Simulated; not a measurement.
# Relaxing random alloy of the tetragonal HfO2 with Si on Hf sites line, x = 0.1562 (96 atoms), part 3 of 4

Aim: bring random alloy of the tetragonal HfO2 with Si on Hf sites line, x = 0.1562 (96 atoms) to a nearby minimum of the energy and see what moves.

Kohn-Sham DFT, PBE, PAW (set soft_2), plane waves.

The cell: 27 Hf, 5 Si and 64 O. The host structure and its lattice constant were typed by rule, without a check against the phase diagram. No spin–orbit coupling is included.

So far. Step 3 (Cell and atoms relaxed): The relaxation changed the energy by -200 meV/atom, and atoms moved by 0.42 Å r.m.s., 0.88 Å at most.

## 5. Single point at the relaxed geometry

The electronic structure is read at the final geometry, in a run of its own.

input.yaml

```yaml
crystal:
  lattice:
    - [10.07755, 0.03322, -0.00983]
    - [0.03322, 10.10152, 0.18676]
    - [-0.01013, 0.19238, 10.67049]
  atoms:
    - { symbol: Hf, position: [0.24943, 0.36531, 0.11285] }
    - { symbol: Si, position: [0.22634, 0.12563, 0.38495] }
    - { symbol: O, position: [0.15492, 0.02942, 0.04351] }
    - { symbol: O, position: [0.13454, 0.0245, 0.29994] }
    [... 86 atom lines left out ...]
    - { symbol: Si, position: [0.54169, 0.67689, 0.65479] }
    - { symbol: Hf, position: [0.50754, 0.87108, 0.87059] }
    - { symbol: O, position: [0.88451, 0.77353, 0.54343] }
    - { symbol: O, position: [0.93154, 0.74809, 0.79447] }
    - { symbol: O, position: [0.65614, 0.76162, 0.94419] }
    - { symbol: O, position: [0.65728, 0.79269, 0.68141] }
kpoints:
  mp_grid: { grid: [2, 2, 2] }
hamiltonian:
  xc: pbe
scf:
  occupations: { method: fermi_dirac, width: 0.025 }
output:
  forces: true
  stress: true
  populations: true
  dos:
    method: { smearing: { sigma: 0.08 } }
    de: 0.05
    projected: { site_lists: { Hf: [Hf], O: [O], Si: [Si] } }
  eigenvalues: true
  write_density: true
  write_potential: true
  volumetric_format: npy
```

The run is started by

```sh
$ dft run input.yaml --threads 6 --pin off --max-ram 76800MiB --backend cuda --events-out ev --progress --plain --runs-dir out
```

Numbers of over 12 decimals in the logs are rounded to 6 here.

What it wrote:

```text
[...]
GPU FFT provider: cuFFT
GPU libraries: cuBLAS 13.8.2, cuFFT 12.4.0, cuSOLVER 12.3.4
Crystal: 96 atoms, lattice volume = 1085.866 Å³
Basis set: ecut = 420 eV, 21211 PW (Γ), exchange–correlation on 144×144×144 points (8 copies of the dense FFT grid, shifted against one another)
Bands: 664, of which v1, the nominal top of the filled ones, is band 553 counted from 1 (552 counted from 0)
Symmetry: 1 space group operations
[...]
k-points: 8
[...]
GPU buffer pool allocated for 373248 grid points (all kernels)
[...]
SCF iter   1: F=—  HF=-464125.518817 eV  |F-HF|=—  |Δ(HF+E_count)|=         —  Δρ=3.44e-3  dr2=1.17e-1  ethr=1.77e-3  ⟨swp⟩=6.0  Hψ=17990  notcnv=0  defer=562
[...]
SCF iter   9: F=-464125.532559 eV  HF=-464125.532559 eV  |F-HF|=2.77e-8  |Δ(HF+E_count)|=   4.80e-8  Δρ=2.53e-6  dr2=7.03e-8  ethr=9.04e-12  ⟨swp⟩=13.9  Hψ=44719  notcnv=0
SCF 1 converged in 9 iterations: F = -464125.532559 eV  dr2 = 7.03e-8
[...]
SCF converged after 9 iterations
Free energy (F): -464125.532559 eV
[...]
Internal energy: -464125.532559 eV  (E = F + TS)
E sigma→0 (E₀):  -464125.532559 eV
Fermi energy:    15.308928 eV
[...]
--- Forces (eV/Å), atoms counted from 1 ---
  atom   1  Hf     0.00485393     0.00492641     0.00535454
  atom   2  Si    -0.00089515    -0.00021738     0.00204448
  atom   3  O     -0.00088688    -0.00102288    -0.00182827
  atom   4  O      0.00064512    -0.00541551    -0.00458299
  atom   5  O     -0.00426431    -0.00071251    -0.00276824
  atom   6  O      0.00032484    -0.00329424    -0.00321491
  atom   7  Hf     0.00870284     0.00277625     0.00528288
  atom   8  Hf    -0.00398838    -0.00432852    -0.00043421
  atom   9  O      0.00053142     0.00656277    -0.00191386
  atom  10  O     -0.00023291     0.00390120     0.00194170
  atom  11  O      0.00280718     0.00337027     0.00125797
  atom  12  O     -0.00088970    -0.00135761     0.00249918
  atom  13  Si     0.01080139     0.00850865     0.00260642
  atom  14  Hf     0.00575657     0.00269732     0.00134847
[...]
atom  95  O      0.00215391    -0.01353418    -0.00144053
  atom  96  O      0.00212058     0.00490187     0.01155921
  max |Σ_I F_I| component: 1.38e-4 eV/Å
--- Stress (GPa, compression-positive) ---
        0.011420      -0.004226       0.004860
       -0.004227       0.008980       0.005081
        0.004860       0.005081      -0.006455
  P = ⅓ Tr σ = 0.0046 GPa (0.046 kbar)
--- Band table (eV; the first three rows and the last of 8) ---
[...]
--- Löwdin populations: 96 sites ---
  site symbol       q [e]
     0     Hf     24.5844
     1     Si      2.3570
     2      O      6.6534
[...]
95      O      6.7575
  spilling = 0.003253 (of n_electrons = 1106.000000)
```

Elapsed: 9.7 s, on 1 × NVIDIA H100 80GB HBM3 with 6 threads of AMD EPYC 7R13 (Zen 3), shared host; peak memory 2.9 GiB.

That memory is the host's; the program planned up to 19.7 GiB on the GPU.

Numbers from this run:

```
free energy                                      : -464125.5326 eV
free energy per atom                             : -4834.6410 eV/atom
SCF cycles                                       : 9
pressure                                         : 0.004649 GPa
r.m.s. force component                           : 0.0042 eV/Å
longest force                                    : 0.01479 eV/Å
Fermi energy                                     : 15.31 eV
gap (highest filled to lowest empty level) : 4.246 eV
spilling of the projection                       : 0.003253
```

Löwdin charges by element and coordination (they lack the spilled electrons, 0.037 e an atom on average):

```csv
element,coordination,atoms,mean charge (e),spread,least,most
Hf,all,27,1.45,0.0323,1.37,1.50
Hf,6,4,1.41,0.0201,1.37,1.43
Hf,7,17,1.45,0.0259,1.42,1.50
Hf,8,6,1.48,0.0173,1.45,1.50
O,all,64,-0.683,0.0414,-0.771,-0.585
O,2,1,-0.585,0,-0.585,-0.585
O,3,40,-0.683,0.0463,-0.771,-0.615
O,4,23,-0.686,0.0246,-0.756,-0.656
Si,all,5,1.62,0.0266,1.57,1.64
Si,4,3,1.64,0.0065,1.63,1.64
Si,5,1,1.60,0,1.60,1.60
Si,6,1,1.57,0,1.57,1.57
```

Density of states as counts of states in windows of 1 eV (from the Fermi level), total and the larger projections:

```csv
from (eV),to (eV),total,O p,Hf d
-10,-9,3.3,2.0,0.2
-9,-8,6.7,4.2,0.5
-8,-7,25.5,17.8,4.2
-7,-6,68.8,49.8,13.9
-6,-5,70.1,54.8,10.8
-5,-4,70.4,58.9,7.9
-4,-3,87.1,77.6,6.3
-3,-2,52.0,48.7,2.0
-2,2,0.0,0.0,0.0
2,3,36.3,3.8,29.4
3,4,69.1,7.9,55.0
```

Between -26 and -10 eV lie 506 more states.

The stored curve holds about 890 of the 1106 electrons; the rest, give or take the few that broadening carries across the Fermi level, lie in deeper levels below its range.

The levels nearest the highest filled one (over half full), pooled over k-points and spins:

```csv
level less the highest filled one (eV),occupation
-0.0448,2
-0.0356,2
-0.0188,2
-0.0114,2
-0.0093,2
0,2
4.25,0
4.26,0
4.28,0
4.28,0
4.28,0
4.31,0
```

Electrostatic potential energy in the ab plane at fractional z = 0.371, with atoms of Si and Hf within 0.2 Å of it. With pseudopotentials it is smooth inside the atoms' cores, unlike the true potential.

Ten even steps from '_' (-27 eV) to '@' (19 eV), each cell a mean:
```
++**%%@@@@@@@@@@@@@@%%##==....==##%%@@@@@@@@@@@@@@%%##++
__::++%%@@@@@@@@@@@@%%==________++%%@@@@@@@@@@@@%%**--__
..__--##@@@@@@@@@@@@##==__..____==%%@@@@@@@@@@@@%%++____
____==##@@@@@@@@@@@@%%**::____::**%%@@@@@@@@@@@@%%++..__
::--**%%@@@@@@@@@@@@@@%%**++++**%%@@%%%%@@@@@@@@@@##++::
####%%@@@@@@%%%%%%@@@@@@@@%%%%%%@@@@%%%%%%%%%%@@@@%%%%##
@@@@@@@@%%##++==++##%%@@@@@@@@@@@@%%**==--==**%%@@@@@@@@
@@@@@@@@##--____..==%%@@@@@@@@@@%%##--______--##@@@@@@@@
@@@@@@%%**..__..__::##@@@@@@@@@@%%**::__..__..**%%@@@@@@
@@@@@@%%**::______--##@@@@@@@@@@@@##--______--##@@@@@@@@
@@@@%%%%%%**--::==**%%@@@@@@@@@@@@%%##++--==##%%@@@@@@@@
@@@@**++%%%%####%%%%%%%%%%%%@@@@%%@@@@%%%%%%%%@@@@@@@@@@
##%%##%%@@@@@@@@@@%%%%**==++**%%@@@@@@@@@@@@@@@@@@%%##**
::++##@@@@@@@@@@@@%%++..____::**%%@@@@@@@@@@@@@@%%**--..
__..**%%@@@@@@@@@@##--__..____++%%@@@@@@@@@@@@@@##--____
__..++%%@@@@@@@@@@%%==______..++%%@@@@@@@@@@@@%%##::__..
..==##@@@@@@@@@@@@%%##==::--++##@@@@@@@@%%@@@@@@%%++..__
**##%%@@@@@@@@@@%%##%%%%####%%%%@@@@%%##**##%%@@%%%%**++
%%@@@@@@%%##**####**%%@@@@@@@@@@@@##++::..--**%%@@@@@@%%
@@@@@@%%**::__..++%%@@@@@@@@@@@@%%**::______--##@@@@@@@@
@@@@@@%%==______--##@@@@@@@@@@@@%%**..__..__--##@@@@@@@@
@@@@@@%%++______==%%@@@@@@@@@@@@%%##==..__::++%%@@@@@@@@
@@@@@@%%##++--==##%%@@@@@@@@@@@@@@%%##**++**%%@@@@@@@@@@
%%@@@@%%%%%%%%%%@@@@@@%%######%%%%@@@@%%%%@@@@@@@@@@@@%%
```
Columns run along a (10.1 Å; values clipped at the 3rd and 97th percentile), rows up along b (10.1 Å). Atoms in or near the plane, at fractional coordinates: Si at (0.23, 0.13), Hf at (0.98, 0.36), Hf at (0.25, 0.63), Hf at (0.00, 0.87), Hf at (0.72, 0.15), Hf at (0.45, 0.38), Hf at (0.72, 0.64), Hf at (0.49, 0.90).

Valence density in the ab plane at fractional z = 0.371, with atoms of Si and Hf within 0.2 Å of it. It is the smooth field of the valence electrons, not physical close to the nuclei.

Values in e/Å³, 13 rows by 16 columns, each cell a mean:
```
 3  1  0  0  0  0  1  8  8  1  0  0  0  0  0  3
19  2  0  0  0  0  1 15 15  1  0  0  0  0  1 15
 4  0  0  0  0  0  0  1  1  0  1  1  0  0  0  3
 0  0  0  1  2  0  0  0  0  0  1  3  2  0  0  0
 0  0  1 12 20  3  0  0  0  0  3 23 12  1  0  0
 0  1  1  5  7  1  0  0  0  0  1  6  3  0  0  0
 0  1  1  0  0  0  0  1  0  1  0  0  0  0  0  0
 6  1  0  0  0  0  7 16  3  0  0  0  0  0  1 10
11  1  0  0  0  0  6 14  3  0  0  0  0  0  2 19
 1  0  0  0  1  1  1  0  0  0  0  1  0  0  0  1
 0  0  0  0  1  1  0  0  0  0  3 16  6  0  0  0
 0  0  0  0  0  0  0  0  0  0  3 12  5  0  0  0
 0  0  1  0  0  0  0  0  0  0  0  0  0  0  0  0
```
Columns run along a (10.1 Å), rows up along b (10.1 Å). Atoms in or near the plane, at fractional coordinates: Si at (0.23, 0.13), Hf at (0.98, 0.36), Hf at (0.25, 0.63), Hf at (0.00, 0.87), Hf at (0.72, 0.15), Hf at (0.45, 0.38), Hf at (0.72, 0.64), Hf at (0.49, 0.90).

Mean Löwdin charges: Hf +1.45, O -0.68, Si +1.62 e (they miss 0.33 % of the electrons, so they add up to more than the cell's charge). The largest share in the top eV of filled states is O p (94 % of the projected weight), and in the lowest eV of empty states Hf d (83 % of the projected weight).

The surroundings of Hf31, which has 6 bonded neighbours where the commonest count for Hf is 7, nearest first, numbered as they follow in the input and with coordinates relative to it.

```csv
atom,x,y,z,distance (Å),bonds,Löwdin charge (e)
Hf31,0.00,0.00,0.00,0.00,6,1.41
O81,-1.31,0.79,-1.31,2.01,3,-0.63
O27,1.36,-0.85,-1.25,2.03,3,-0.67
O78,-1.37,-1.45,0.55,2.07,3,-0.67
O36,1.28,1.53,0.67,2.10,4,-0.70
O28,0.94,-0.98,1.62,2.11,3,-0.64
O82,-1.21,1.17,1.39,2.18,4,-0.67
O47,1.31,1.75,-2.20,3.11,3,-0.77
O89,-1.52,-1.67,-2.23,3.18,3,-0.64
```

The column of bonds counts only the pairs O-Hf within 2.82 Å, O-Si within 2.16 Å; other neighbours, such as metal atoms beside each other in a compound, aren't counted, and periodic images can show an atom twice.

## 6. K-mesh 3×3×3

A denser mesh tests the sampling of the Brillouin zone.

input.yaml: that of step 5 with these lines changed.

```diff
@@ -8,3 +8,3 @@
 kpoints:
-  mp_grid: { grid: [2, 2, 2] }
+  mp_grid: { grid: [3, 3, 3] }
 hamiltonian:
@@ -22,4 +22 @@
   eigenvalues: true
-  write_density: true
-  write_potential: true
-  volumetric_format: npy
```

What it wrote:

```text
[...]
GPU FFT provider: cuFFT
GPU libraries: cuBLAS 13.8.2, cuFFT 12.4.0, cuSOLVER 12.3.4
Crystal: 96 atoms, lattice volume = 1085.866 Å³
Basis set: ecut = 420 eV, 21211 PW (Γ), exchange–correlation on 144×144×144 points (8 copies of the dense FFT grid, shifted against one another)
Bands: 664, of which v1, the nominal top of the filled ones, is band 553 counted from 1 (552 counted from 0)
Symmetry: 1 space group operations
[...]
k-points: 14 of 27 (time reversal used)
[...]
GPU buffer pool allocated for 373248 grid points (all kernels)
[...]
SCF iter   1: F=—  HF=-464125.522429 eV  |F-HF|=—  |Δ(HF+E_count)|=         —  Δρ=3.44e-3  dr2=1.17e-1  ethr=1.77e-3  ⟨swp⟩=6.0  Hψ=30604  notcnv=0  defer=989
[...]
SCF iter   8: F=—  HF=-464125.535308 eV  |F-HF|=—  |Δ(HF+E_count)|=   2.42e-6  Δρ=1.01e-5  dr2=9.86e-7  ethr=2.56e-10  ⟨swp⟩=2.0  Hψ=15392  notcnv=0  defer=1474
SCF iter   9: F=-464125.535308 eV  HF=-464125.535308 eV  |F-HF|=2.10e-8  |Δ(HF+E_count)|=   6.64e-8  Δρ=2.48e-6  dr2=6.90e-8  ethr=9.04e-12  ⟨swp⟩=10.0  Hψ=44681  notcnv=0
SCF 1 converged in 9 iterations: F = -464125.535308 eV  dr2 = 6.90e-8
[...]
SCF converged after 9 iterations
Free energy (F): -464125.535308 eV
[...]
Internal energy: -464125.535308 eV  (E = F + TS)
E sigma→0 (E₀):  -464125.535308 eV
Fermi energy:    15.310885 eV
[...]
Σ components = -464125.535308   (vs F -464125.535308, Δ=0.00e0)
--- Forces (eV/Å), atoms counted from 1 ---
  atom   1  Hf     0.00483235     0.00499521     0.00527075
  atom   2  Si    -0.00088150    -0.00020351     0.00202446
  atom   3  O     -0.00090677    -0.00104232    -0.00190251
  atom   4  O      0.00062774    -0.00553750    -0.00453692
[...]
atom  96  O      0.00222273     0.00500653     0.01159413
  max |Σ_I F_I| component: 1.10e-4 eV/Å
--- Stress (GPa, compression-positive) ---
        0.011147      -0.004330       0.004392
       -0.004331       0.008751       0.004916
        0.004391       0.004917      -0.007814
  P = ⅓ Tr σ = 0.0040 GPa (0.040 kbar)
--- Band table (eV; the first three rows and the last of 14) ---
[...]
--- Löwdin populations: 96 sites ---
  site symbol       q [e]
     0     Hf     24.5844
     1     Si      2.3570
     2      O      6.6534
[...]
95      O      6.7575
  spilling = 0.003254 (of n_electrons = 1106.000000)
```

Elapsed: 18 s, on 1 × NVIDIA H100 80GB HBM3 with 6 threads; peak memory 2.9 GiB; 54 s of CPU time.

That memory is the host's; the program planned up to 31.3 GiB on the GPU.

Geometry and reference: those of the single point at the relaxed geometry.

Forces differ from those of the single point at the relaxed geometry by 0.065 meV/Å r.m.s. It took 18 s and 9 cycles; the reference's time can't be set against it, since the two runs asked for unlike analyses.

## 7. Coarser k-mesh (Γ alone)

 Besides, the k-mesh goes from 2×2×2 to 1×1×1.

input.yaml: that of step 6 with these lines changed.

```diff
@@ -8,3 +8,3 @@
 kpoints:
-  mp_grid: { grid: [3, 3, 3] }
+  mp_grid: { grid: [1, 1, 1] }
 hamiltonian:
```

What it wrote:

```text
[...]
GPU FFT provider: cuFFT
GPU libraries: cuBLAS 13.8.2, cuFFT 12.4.0, cuSOLVER 12.3.4
Crystal: 96 atoms, lattice volume = 1085.866 Å³
Basis set: ecut = 420 eV, 21211 PW (Γ), exchange–correlation on 144×144×144 points (8 copies of the dense FFT grid, shifted against one another)
Bands: 664, of which v1, the nominal top of the filled ones, is band 553 counted from 1 (552 counted from 0)
Symmetry: 1 space group operations
[...]
k-points: 1
[...]
GPU buffer pool allocated for 373248 grid points (all kernels)
[...]
SCF iter   1: F=—  HF=-464125.193857 eV  |F-HF|=—  |Δ(HF+E_count)|=         —  Δρ=3.47e-3  dr2=1.19e-1  ethr=1.77e-3  ⟨swp⟩=6.0  Hψ=2339  notcnv=0  defer=71
[...]
SCF iter   8: F=—  HF=-464125.207965 eV  |F-HF|=—  |Δ(HF+E_count)|=   2.27e-6  Δρ=1.12e-5  dr2=1.19e-6  ethr=2.69e-10  ⟨swp⟩=2.0  Hψ=1092  notcnv=0  defer=105
SCF iter   9: F=-464125.207966 eV  HF=-464125.207965 eV  |F-HF|=4.27e-8  |Δ(HF+E_count)|=   6.40e-8  Δρ=2.46e-6  dr2=6.79e-8  ethr=9.04e-12  ⟨swp⟩=10.0  Hψ=3199  notcnv=0
SCF 1 converged in 9 iterations: F = -464125.207966 eV  dr2 = 6.79e-8
[...]
SCF converged after 9 iterations
Free energy (F): -464125.207966 eV
[...]
Internal energy: -464125.207966 eV  (E = F + TS)
E sigma→0 (E₀):  -464125.207966 eV
Fermi energy:    15.303305 eV
[...]
Σ components = -464125.207966   (vs F -464125.207966, Δ=0.00e0)
--- Forces (eV/Å), atoms counted from 1 ---
  atom   1  Hf     0.01334879    -0.01023279     0.00739191
  atom   2  Si    -0.00927993     0.00091124    -0.00042362
  atom   3  O      0.00840922     0.00365125     0.00348338
  atom   4  O     -0.00186812     0.00519564    -0.01263536
[...]
atom  96  O     -0.01223511    -0.00434641     0.03009702
  max |Σ_I F_I| component: 1.92e-4 eV/Å
--- Stress (GPa, compression-positive) ---
       -0.046411      -0.003837       0.004884
       -0.003838      -0.032496       0.021173
        0.004883       0.021174       0.207818
  P = ⅓ Tr σ = 0.0430 GPa (0.430 kbar)
--- Band table (eV) ---
[...]
--- Löwdin populations: 96 sites ---
  site symbol       q [e]
     0     Hf     24.5801
     1     Si      2.3604
     2      O      6.6553
[...]
95      O      6.7587
  spilling = 0.003261 (of n_electrons = 1106.000000)
```

It took 3.5 s on 1 × NVIDIA H100 80GB HBM3 with 6 threads; peak memory 1.2 GiB.

That memory is the host's; the program planned up to 4.5 GiB on the GPU.

Geometry and reference: those of the single point at the relaxed geometry.

Forces differ from those of the single point at the relaxed geometry by 11 meV/Å r.m.s.; the energy by +3.4 meV/atom, the pressure by +0.038 GPa and the gap by +0.0076 eV.

(Part 3 of 4 ends here.)

[Logs are printed without paths, hosts, clocks, repeated set-up lines and the standing remarks that a program may print on its own settings, such as how far it seeks lower states.]

[Hosts, paths, dates, database ids (printed as entryN), source tags and the programs' standing remarks are cut or masked in the printed files.]
